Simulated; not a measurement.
# How settings change the result for h-BP hexagonal flake, H-capped, N on P sites (36 atoms)

One fixed geometry of h-BP hexagonal flake, H-capped, N on P sites (36 atoms) is solved on a ladder of settings. A setting counts as converged where the r.m.s. difference of forces stays under 1 % of the r.m.s. force.

Calculated with an electronic-structure code; Kohn-Sham DFT, PBE, PAW (set soft_2), plane waves.

## Step 1: The structure

The cell holds 36 atoms: 12 B, 4 N, 8 P and 12 H. Its edges and angles: a = 22.090 Å, b = 21.876 Å, c = 10.000 Å, α = 90.0°, β = 90.0°, γ = 90.0°. It derives from BP (h-BP) and BN. h-BP (a = 3.21 Å), rectangular cell with x along the zigzag direction; hexagon of inner radius 6 Å, edges capped with H, 10 Å of vacuum, 4 of 12 P replaced by N at random; not relaxed, displaced by a Gaussian of 0.02 Å. Regions: sheet, 24 atoms (12 B, 4 N and 8 P); hydrogen, 12 atoms (12 H). Vacuum lies along a, b and c.

Structure file:

```xyz
36
Lattice="22.0895 0.0000 0.0000 0.0000 21.8765 0.0000 0.0000 0.0000 10.0000" Properties=species:S:1:pos:R:3
B     6.2191   10.1321    4.9957
N     6.2164   11.9568    5.0271
B     7.8625    7.3763    5.0020
P     9.4285    6.4516    5.0311
B     9.4512   10.1404    4.9895
P     7.8446    9.2034    5.0007
B     7.8393   12.9073    4.9923
P     9.4316   11.9811    4.9750
B     9.4364   15.7005    4.9917
P     7.8466   14.7791    5.0056
B    11.0496    7.3433    4.9853
N    12.6882    6.4102    5.0145
B    12.6460   10.1196    5.0185
P    11.0158    9.1875    5.0181
B    11.0364   12.9242    4.9653
P    12.6292   11.9831    5.0062
B    12.6734   15.6953    5.0192
P    11.0675   14.7426    5.0457
B    14.2935    7.3656    5.0124
B    15.8638   10.1236    5.0327
N    14.2782    9.1868    4.9912
B    14.2603   12.8942    5.0466
P    15.8689   11.9754    5.0081
N    14.2575   14.7592    5.0065
H     5.1714    9.5045    5.0264
H     5.0203   12.6566    5.0168
H     6.8157    6.7607    5.0321
H     9.4384    4.9568    5.0014
H     9.4475   16.8528    4.9918
H     6.5802   15.4774    4.9668
H    12.6661    5.0047    5.0112
H    12.6783   16.8784    4.9995
H    15.2597    6.7631    4.9949
H    16.8958    9.5250    4.9816
H    17.1169   12.6967    5.0338
H    15.4777   15.4656    4.9913
```

Before any run, some limits are plain. Beside vacuum, support functions can miss their usual error bounds without a warning. The main run has no spin polarisation, so any moments at edges, vacancies or dangling bonds can't form in it.

## Step 2: Plane-wave single point

This run is the reference for what follows, at a cutoff of 420 eV.

Contents of input.yaml:

```yaml
crystal:
  lattice:
    - [22.08951, 0.0, 0.0]
    - [0.0, 21.87647, 0.0]
    - [0.0, 0.0, 10.0]
  atoms:
    - { symbol: B, position: [0.28154, 0.46315, 0.49957] }
    - { symbol: "N", position: [0.28142, 0.54656, 0.50271] }
    - { symbol: B, position: [0.35594, 0.33718, 0.5002] }
    - { symbol: P, position: [0.42683, 0.29491, 0.50311] }
    [... 26 atom lines left out ...]
    - { symbol: H, position: [0.5734, 0.22877, 0.50112] }
    - { symbol: H, position: [0.57395, 0.77153, 0.49995] }
    - { symbol: H, position: [0.69081, 0.30915, 0.49949] }
    - { symbol: H, position: [0.76488, 0.4354, 0.49816] }
    - { symbol: H, position: [0.77489, 0.58038, 0.50338] }
    - { symbol: H, position: [0.70068, 0.70695, 0.49913] }
kpoints:
  mp_grid: { grid: [1, 1, 1] }
hamiltonian:
  xc: pbe
scf:
  occupations: { method: gaussian, width: 0.05 }
output:
  forces: true
  populations: true
  dos:
    method: { smearing: { sigma: 0.08 } }
    de: 0.1
    projected:
      site_lists:
        B: [B]
        H: [H]
        "N": ["N"]
        P: [P]
        sheet: [0, 1, 2, 3, 4, 5, 6, 7, 8, 9, 10, 11, 12, 13, 14, 15, 16, 17, 18, 19, 20, 21, 22, 23]
        hydrogen: [24, 25, 26, 27, 28, 29, 30, 31, 32, 33, 34, 35]
  eigenvalues: true
  write_density: true
  write_potential: true
  volumetric_format: npy
```

Launch:

```console
dft run input.yaml --threads 4 --pin off --max-ram 8192MiB --backend cpu --events-out ev --progress --plain --runs-dir out
```

Numbers of over 12 decimals in the logs are rounded to 6 here.

Log:

```text
Engine: dft, aarch64-unknown-linux-gnu
Pseudopotentials: kind: paw
Pseudopotential: B, paw, valence charge 3, recommended cutoff 420 eV (normal), B.paw
Pseudopotential: N, paw, valence charge 5, recommended cutoff 420 eV (normal), N.paw
Pseudopotential: P, paw, valence charge 5, recommended cutoff 420 eV (normal), P.paw
Pseudopotential: H, paw, valence charge 1, recommended cutoff 420 eV (normal), H.paw
[... 5 lines on functional and potentials left out ...]
Crystal: 36 atoms, lattice volume = 4832.405 Å³
Basis set: ecut = 420 eV, 94457 PW (Γ), exchange–correlation on 300×300×144 points (8 copies of the dense FFT grid, shifted against one another)
Bands: 90, of which v1, the nominal top of the filled ones, is band 54 counted from 1 (53 counted from 0)
Symmetry: 1 space group operations
Space group: P1 (ITA 1), of the structure as read, at distance tolerance 1.7e-4 Å
k-points: 1
[... 9 lines on functional and potentials left out ...]
Initial density: superposition of atomic densities (neutral atoms: chi_scale 0, normalization atom), corrected by the library's trained network
Initial wavefunctions: pseudopotential atomic-orbital guess
Functional: x = pbe(κ = 0.804, μ = 0.219515), c = pbe(β = 0.066725)
SCF iter   1: F=—  HF=-9630.836438 eV  |F-HF|=—  |Δ(HF+E_count)|=         —  Δρ=2.20e-3  dr2=3.55e-1  ethr=1.77e-3  ⟨swp⟩=10.0  Hψ=591  notcnv=0  defer=19
preconditioner: auto → Resta (q_TF=auto, 1.448 Å⁻¹)  ε∞=1.3  [insulator: Δε(μ)=2.001 eV  Ē_g=9.696 eV  σ=0.050 eV  W_gap=1.00  n_scr=260 (ndim 8)  ℏωp=5.6 eV  f_vac=0.831  D(μ)=0.00/eV (n_scr^D=0)  ε∞_Penn≈1.3  vacuum switching on, ρ_ref=6.8e-3 e/Å³]
SCF iter   2: F=—  HF=-9630.905346 eV  |F-HF|=—  |Δ(HF+E_count)|=   6.89e-2  Δρ=2.74e-3  dr2=5.82e-1  ethr=3.28e-4  ⟨swp⟩=4.0  Hψ=175  notcnv=0  defer=28
SCF iter   3: F=—  HF=-9630.810618 eV  |F-HF|=—  |Δ(HF+E_count)|=   9.47e-2  Δρ=5.95e-4  dr2=1.15e-2  ethr=3.28e-4  ⟨swp⟩=3.0  Hψ=101  notcnv=0  defer=28
SCF iter   4: F=—  HF=-9630.824534 eV  |F-HF|=—  |Δ(HF+E_count)|=   1.39e-2  Δρ=2.51e-4  dr2=3.57e-3  ethr=1.06e-5  ⟨swp⟩=2.0  Hψ=148  notcnv=0  defer=28
SCF iter   5: F=—  HF=-9630.827376 eV  |F-HF|=—  |Δ(HF+E_count)|=   2.84e-3  Δρ=7.81e-5  dr2=3.83e-4  ethr=3.31e-6  ⟨swp⟩=2.0  Hψ=115  notcnv=0  defer=28
SCF iter   6: F=—  HF=-9630.827698 eV  |F-HF|=—  |Δ(HF+E_count)|=   3.21e-4  Δρ=4.89e-5  dr2=1.50e-4  ethr=3.55e-7  ⟨swp⟩=2.0  Hψ=116  notcnv=0  defer=28
SCF iter   7: F=—  HF=-9630.827755 eV  |F-HF|=—  |Δ(HF+E_count)|=   5.73e-5  Δρ=1.84e-5  dr2=1.29e-5  ethr=1.39e-7  ⟨swp⟩=2.0  Hψ=91  notcnv=0  defer=28
SCF iter   8: F=—  HF=-9630.827922 eV  |F-HF|=—  |Δ(HF+E_count)|=   1.67e-4  Δρ=7.56e-6  dr2=2.97e-6  ethr=1.19e-8  ⟨swp⟩=2.0  Hψ=104  notcnv=0  defer=28
SCF iter   9: F=—  HF=-9630.827925 eV  |F-HF|=—  |Δ(HF+E_count)|=   2.63e-6  Δρ=3.25e-6  dr2=5.27e-7  ethr=2.75e-9  ⟨swp⟩=3.0  Hψ=116  notcnv=0  defer=28
SCF iter  10: F=—  HF=-9630.827925 eV  |F-HF|=—  |Δ(HF+E_count)|=   3.51e-7  Δρ=1.64e-6  dr2=1.23e-7  ethr=9.26e-11  ⟨swp⟩=42.0  Hψ=1317  notcnv=0
SCF iter  11: F=-9630.827926 eV  HF=-9630.827925 eV  |F-HF|=2.74e-7  |Δ(HF+E_count)|=   3.72e-7  Δρ=7.14e-7  dr2=2.37e-8  ethr=9.26e-11  ⟨swp⟩=17.0  Hψ=649  notcnv=0
SCF 1 converged in 11 iterations: F = -9630.827926 eV  dr2 = 2.37e-8
  greatest PAW one-centre occupation: 0.776 electrons in one spin orbital (limit 2), on the P atom at site 5 (counted from 0), in its partial waves of l = 0
WARN: The output density's exchange-correlation potential varies sharply where the density is thin. Do not read a vacuum level from v_tot or v_xc, or from such a field of the output density. On a cell that repeats whose density bears no net charge and no dipole along the vacuum's axis use v_es (v_loc + v_h of the components); [...]
SCF converged after 11 iterations
Free energy (F): -9630.827926 eV
Harris-Foulkes:  -9630.827925 eV  (|F-HF|=2.74e-7)
Internal energy: -9630.827926 eV  (E = F + TS)
E sigma→0 (E₀):  -9630.827926 eV
Fermi energy:    -3.564268 eV
--- Per-component energies (eV) ---
  E_band       = -1080.352357
  E_kinetic    = 1724.023828
  E_local      = -20608.360197  (includes V_loc(G=0)·N_el)
  E_nonlocal   = 611.080102
  E_hartree    = 9345.806406
  E_xc         = -1182.772535
  E_vxc        = -1329.310779  (∫ρ·V_xc dr)
  E_paw        = -6007.257268  (= ΣΔE_a)
  E_vpaw       = -169.390855  (= ΣTr[D̂ρ^β])
  E_aug_tail   = -0.013652  (compensation charges beyond the density's cutoff)
  E_ewald      = 6486.665389
  E_smearing   = -0.000000  (= −TS)
  E_closure    = -0.000000  (closes the sum)
  Σ components = -9630.827926   (vs F -9630.827926, Δ=0.00e0)
--- Forces (eV/Å), atoms counted from 1 ---
  atom   1  B     -0.54005973     4.21898428     0.17312859
  atom   2  N     -0.01222294    -0.40622446    -0.18128204
  atom   3  B     -0.76513276    -0.83584906     0.06466623
  atom   4  P      0.44920047    -1.15190822    -0.04535902
  atom   5  B     -0.50771383    -0.25866512    -0.00079782
  atom   6  P     -0.02947804     0.88770306    -0.03434183
  atom   7  B     -4.31227176    -1.46906736     0.05922359
  atom   8  P      0.20956727     0.10213400    -0.02782104
  atom   9  B      0.17627510    -1.19766166     0.05825833
  atom  10  P     -0.10743813    -0.28628815    -0.01265911
  atom  11  B      3.57178742    -2.93952992     0.15321264
  atom  12  N      0.10745402     0.56797840    -0.07705725
  atom  13  B      3.51478244    -2.12178256    -0.10430229
  atom  14  P      1.27341108     0.14185765    -0.02850072
[...]
atom  35  H     -0.57545524    -0.38866713     0.02494845
  atom  36  H     -4.64276085    -2.70048955     0.07859455
  max |Σ_I F_I| component: 2.66e-5 eV/Å
--- Band table (eV) ---
  k-point 0: bands = ["-17.8788", "-17.7638", "-17.7112", "-17.3487", [... 74 levels ...], "0.5828", "0.7040", "0.7882", "0.7981", "0.8607", "0.8790", "0.9526", "0.9801", "1.0166", "1.0550", "1.1912", "1.2889"]
--- Löwdin populations: 36 sites ---
  site symbol       q [e]
     0      B      3.0760
     1      N      5.3985
     2      B      3.4708
[...]
35      H      0.7875
  spilling = 0.013893 (of n_electrons = 108.000000)
```

Run time: 22 s. Hardware: 4 threads of Arm Neoverse V2, shared host; peak memory 2.7 GiB.

In the SCF lines HF is the Harris–Foulkes energy and dr2 the Hartree energy of the density residual, in eV; the loop may stop once dr2 is under the threshold and the program's other checks hold. Hψ counts applications of the Hamiltonian.

The program notes that the exchange-correlation potential is rough where the density is thin.

Numbers from this run:

* free energy: -9630.8279 eV
* free energy per atom: -267.5230 eV/atom
* SCF cycles: 11
* r.m.s. force component: 1.601 eV/Å
* longest force: 6.074 eV/Å
* Fermi energy: -3.564 eV
* gap (highest filled to lowest empty level): 2.096 eV
* spilling of the projection: 0.01389

The r.m.s. force component of 1.6 eV/Å sets the scale for the differences below.

## Step 3: Cutoff 600 eV

The basis is enlarged, to see how much basis error the reference still holds. It goes from 420 to 600 eV.

input.yaml, as its differences from that of step 2:

```diff
@@ -28,4 +28,3 @@
   eigenvalues: true
-  write_density: true
-  write_potential: true
-  volumetric_format: npy
+basis:
+  ecutwfc: "600 eV"
```

Log:

```text
[...]
Crystal: 36 atoms, lattice volume = 4832.405 Å³
Basis set: ecut = 600 eV, 161181 PW (Γ), exchange–correlation on 360×360×160 points (8 copies of the dense FFT grid, shifted against one another)
Bands: 90, of which v1, the nominal top of the filled ones, is band 54 counted from 1 (53 counted from 0)
Symmetry: 1 space group operations
[...]
k-points: 1
[...]
SCF iter   1: F=—  HF=-9630.898646 eV  |F-HF|=—  |Δ(HF+E_count)|=         —  Δρ=2.20e-3  dr2=3.53e-1  ethr=1.77e-3  ⟨swp⟩=8.0  Hψ=520  notcnv=0  defer=20
[...]
SCF iter  10: F=—  HF=-9630.890073 eV  |F-HF|=—  |Δ(HF+E_count)|=   3.37e-7  Δρ=1.64e-6  dr2=1.22e-7  ethr=5.53e-10  ⟨swp⟩=2.0  Hψ=115  notcnv=0  defer=28
SCF iter  11: F=-9630.890074 eV  HF=-9630.890074 eV  |F-HF|=2.66e-7  |Δ(HF+E_count)|=   3.65e-7  Δρ=6.97e-7  dr2=2.12e-8  ethr=9.26e-11  ⟨swp⟩=31.0  Hψ=1056  notcnv=0
SCF 1 converged in 11 iterations: F = -9630.890074 eV  dr2 = 2.12e-8
[...]
SCF converged after 11 iterations
Free energy (F): -9630.890074 eV
[...]
Internal energy: -9630.890074 eV  (E = F + TS)
E sigma→0 (E₀):  -9630.890074 eV
Fermi energy:    -3.564579 eV
[...]
Σ components = -9630.890074   (vs F -9630.890074, Δ=0.00e0)
--- Forces (eV/Å), atoms counted from 1 ---
  atom   1  B     -0.54196524     4.21899165     0.17326203
  atom   2  N     -0.01090663    -0.40765107    -0.18141551
  atom   3  B     -0.76735120    -0.83721771     0.06474370
  atom   4  P      0.44913543    -1.15393381    -0.04540387
[...]
atom  36  H     -4.64197770    -2.70016839     0.07856462
  max |Σ_I F_I| component: 3.18e-5 eV/Å
--- Band table (eV) ---
[...]
--- Löwdin populations: 36 sites ---
  site symbol       q [e]
     0      B      3.0760
     1      N      5.3981
     2      B      3.4706
[...]
35      H      0.7877
  spilling = 0.013893 (of n_electrons = 108.000000)
```

The job ended after 30 s (4 threads; peak memory 4.2 GiB).

Forces differ from the reference by 1.4 meV/Å r.m.s., 0.088 % of their size, well within a tolerance of 1 %; the energy by -1.7 meV/atom.

## Step 4: Support functions medium

With localised support functions most steps grow linearly with size, though the diagonalisation grows faster unless the density matrix is cut; this run measures error and cost at this size.

This step: Kohn-Sham DFT, PBE, PAW (set soft_2), localised support functions (medium).

input.yaml, as its differences from that of step 3:

```diff
@@ -13,2 +13,5 @@
   occupations: { method: gaussian, width: 0.05 }
+  eigensolver: { kind: { support_functions: { accuracy: medium } } }
+  mixing: { beta: 0.2 }
+  max_iter: 150
 output:
@@ -28,3 +31 @@
   eigenvalues: true
-basis:
-  ecutwfc: "600 eV"
```

Log:

```text
Warning: scf.eigensolver.kind.support_functions: disabling space-group detection — the functions' gradient is summed over unrotated k-points, so no spatial operation reduces the k-mesh or symmetrises the density; time reversal is kept, so that k and −k are solved as one point where they differ and the mesh holds both, and exact exchange and, on two spinor components, a DFT+U term hold to it where the run has them: [...]
settings of this run that can trade accuracy for cost: scf.eigensolver.kind.support_functions [...]
[...]
Crystal: 36 atoms, lattice volume = 4832.405 Å³
Basis set: ecut = 420 eV, 94457 PW (Γ), exchange–correlation on 300×300×144 points (8 copies of the dense FFT grid, shifted against one another)
Bands: 66, of which v1, the nominal top of the filled ones, is band 54 counted from 1 (53 counted from 0)
Symmetry: 1 space group operations
k-points: 1
[...]
SCF iter   1: F=—  HF=-9629.035561 eV  |F-HF|=—  |Δ(HF+E_count)|=         —  Δρ=2.21e-2  dr2=2.78e1  ethr=1.00e-1
[...]
SCF iter  13: F=—  HF=-9630.898969 eV  |F-HF|=—  |Δ(HF+E_count)|=   9.70e-6  Δρ=8.55e-6  dr2=3.28e-6  ethr=1.13e-8  κ⁻¹=3.9e-5(r=7)
SCF iter  14: F=-9630.898980 eV  HF=-9630.898979 eV  |F-HF|=5.15e-7  |Δ(HF+E_count)|=   9.76e-6  Δρ=3.61e-6  dr2=4.89e-7  ethr=3.04e-9
SCF 1 converged in 14 iterations: F = -9630.899108 eV  dr2 = 4.89e-7
[...]
output.dos: on the support functions the solved levels are converged up to 1.725 eV from the Fermi level, so that the curves end at 1.187 eV, below the run's highest bands: a larger scf.n_extra_bands or scf.max_iter (beside forces or a stress its default or more) can extend them
SCF converged after 14 iterations
Stability not checked: this state was not tested for a lower state beside it, because the mixer in use, unlike msr1, does not test its closes by its own steps (another_mixer; see scf.mixing.algorithm and scf.lower_state_search)
Free energy (F): -9630.899108 eV
[...]
Internal energy: -9630.899108 eV  (E = F + TS)
E sigma→0 (E₀):  -9630.899108 eV
Fermi energy:    -3.564802 eV
[...]
Σ components = -9630.899108   (vs F -9630.899108, Δ=0.00e0)
--- Forces (eV/Å), atoms counted from 1 ---
  atom   1  B     -0.54286382     4.21857013     0.17334366
  atom   2  N     -0.01139340    -0.40769665    -0.18114240
  atom   3  B     -0.76808984    -0.83793675     0.06478279
  atom   4  P      0.44918069    -1.15473291    -0.04544461
[...]
atom  36  H     -4.64245080    -2.70048320     0.07855628
  max |Σ_I F_I| component: 8.90e-4 eV/Å
--- Band table (eV) ---
[...]
--- Löwdin populations: 36 sites ---
  site symbol       q [e]
     0      B      3.0760
     1      N      5.3981
     2      B      3.4706
[...]
35      H      0.7877
  spilling = 0.013894 (of n_electrons = 108.000000)
[...]
```

The job ended after 2 min (4 threads; peak memory 5.4 GiB; 7.8 min of CPU time).

The program notes that the band table was not solved further than the SCF left it and it switched symmetry off.

Keys that differ from the reference: support_functions.accuracy = "medium", scf.max_iter = 150 and scf.mixing.beta = 0.2.

Forces differ from the reference by 1.8 meV/Å r.m.s., 0.11 % of their size, well within a tolerance of 1 %; the energy by -2.0 meV/atom. It took 2 min and 14 cycles; the reference's time can't be set against it, since the two runs asked for unlike analyses.

## Step 5: Norm-conserving potentials (1240 eV)

The potentials are swapped, which tests an error that a higher cutoff doesn't remove. Both sets freeze the same number of core electrons. Besides, the cutoff goes from 420 to 1240 eV.

This step: Kohn-Sham DFT, PBE, norm-conserving pseudopotentials, plane waves.

input.yaml, the sections that differ from step 4:

```yaml
hamiltonian:
  xc: pbe
  pseudopotentials: { kind: nc }
scf:
  occupations: { method: gaussian, width: 0.05 }
output:
  forces: true
  populations: true
  dos:
    method: { smearing: { sigma: 0.15 } }
    de: 0.1
    projected:
      site_lists:
        B: [B]
        H: [H]
        "N": ["N"]
        P: [P]
        sheet: [0, 1, 2, 3, 4, 5, 6, 7, 8, 9, 10, 11, 12, 13, 14, 15, 16, 17, 18, 19, 20, 21, 22, 23]
        hydrogen: [24, 25, 26, 27, 28, 29, 30, 31, 32, 33, 34, 35]
  eigenvalues: true
# crystal, kpoints: as in step 4
```

Log:

```text
[...]
Crystal: 36 atoms, lattice volume = 4832.405 Å³
Basis set: ecut = 1240 eV, 479019 PW (Γ), exchange–correlation on 512×512×240 points (8 copies of the dense FFT grid, shifted against one another)
Bands: 90, of which v1, the nominal top of the filled ones, is band 54 counted from 1 (53 counted from 0)
Symmetry: 1 space group operations
[...]
k-points: 1
[...]
SCF iter   1: F=—  HF=-3848.915750 eV  |F-HF|=—  |Δ(HF+E_count)|=         —  Δρ=2.74e-2  dr2=4.23e1  ethr=3.10e-3  ⟨swp⟩=9.0  Hψ=1128  notcnv=0  defer=17
[...]
SCF iter  12: F=—  HF=-3836.446870 eV  |F-HF|=—  |Δ(HF+E_count)|=   5.34e-7  Δρ=3.80e-6  dr2=5.75e-7  ethr=8.99e-9  ⟨swp⟩=2.0  Hψ=176  notcnv=0  defer=28
SCF iter  13: F=-3836.446870 eV  HF=-3836.446870 eV  |F-HF|=1.93e-8  |Δ(HF+E_count)|=   1.57e-7  Δρ=1.49e-6  dr2=8.12e-8  ethr=9.26e-11  ⟨swp⟩=49.0  Hψ=1756  notcnv=0
SCF 1 converged in 13 iterations: F = -3836.446870 eV  dr2 = 8.12e-8
SCF converged after 13 iterations
the last check of whether an eigenvalue changes by more than its tolerance under the output density was not made (no_room)
Free energy (F): -3836.446870 eV
[...]
Internal energy: -3836.446870 eV  (E = F + TS)
E sigma→0 (E₀):  -3836.446870 eV
Fermi energy:    -3.561764 eV
[...]
Σ components = -3836.446870   (vs F -3836.446870, Δ=0.00e0)
--- Forces (eV/Å), atoms counted from 1 ---
  atom   1  B     -0.53127443     4.23108822     0.17431309
  atom   2  N     -0.00621762    -0.40790207    -0.18393486
  atom   3  B     -0.76345413    -0.83135755     0.06420453
  atom   4  P      0.44323698    -1.15680379    -0.04446297
[...]
atom  36  H     -4.64384349    -2.70004024     0.07828479
  max |Σ_I F_I| component: 1.27e-4 eV/Å
--- Band table (eV) ---
[...]
--- Löwdin populations: 36 sites ---
  site symbol       q [e]
     0      B      3.0464
     1      N      5.4125
     2      B      3.4344
[...]
35      H      0.7855
  spilling = 0.013699 (of n_electrons = 108.000000)
```

Wall time 2.2 min (4 threads); peak memory 7.3 GiB; 8.2 min of CPU time.

The program notes that it cut back its work space to fit the memory limit.

Forces differ from the reference by 5.5 meV/Å r.m.s., 0.34 % of their size; the gap by +0.0078 eV. It took 2.2 min and 13 cycles; the reference's time can't be set against it, since the two runs asked for unlike analyses.

(Continued in part 2 of 3.)

[Logs are printed without paths, hosts, clocks, repeated set-up lines and the standing remarks that a program may print on its own settings, such as how far it seeks lower states.]

[Hosts, paths, dates, database ids (printed as entryN), source tags and the programs' standing remarks are cut or masked in the printed files.]
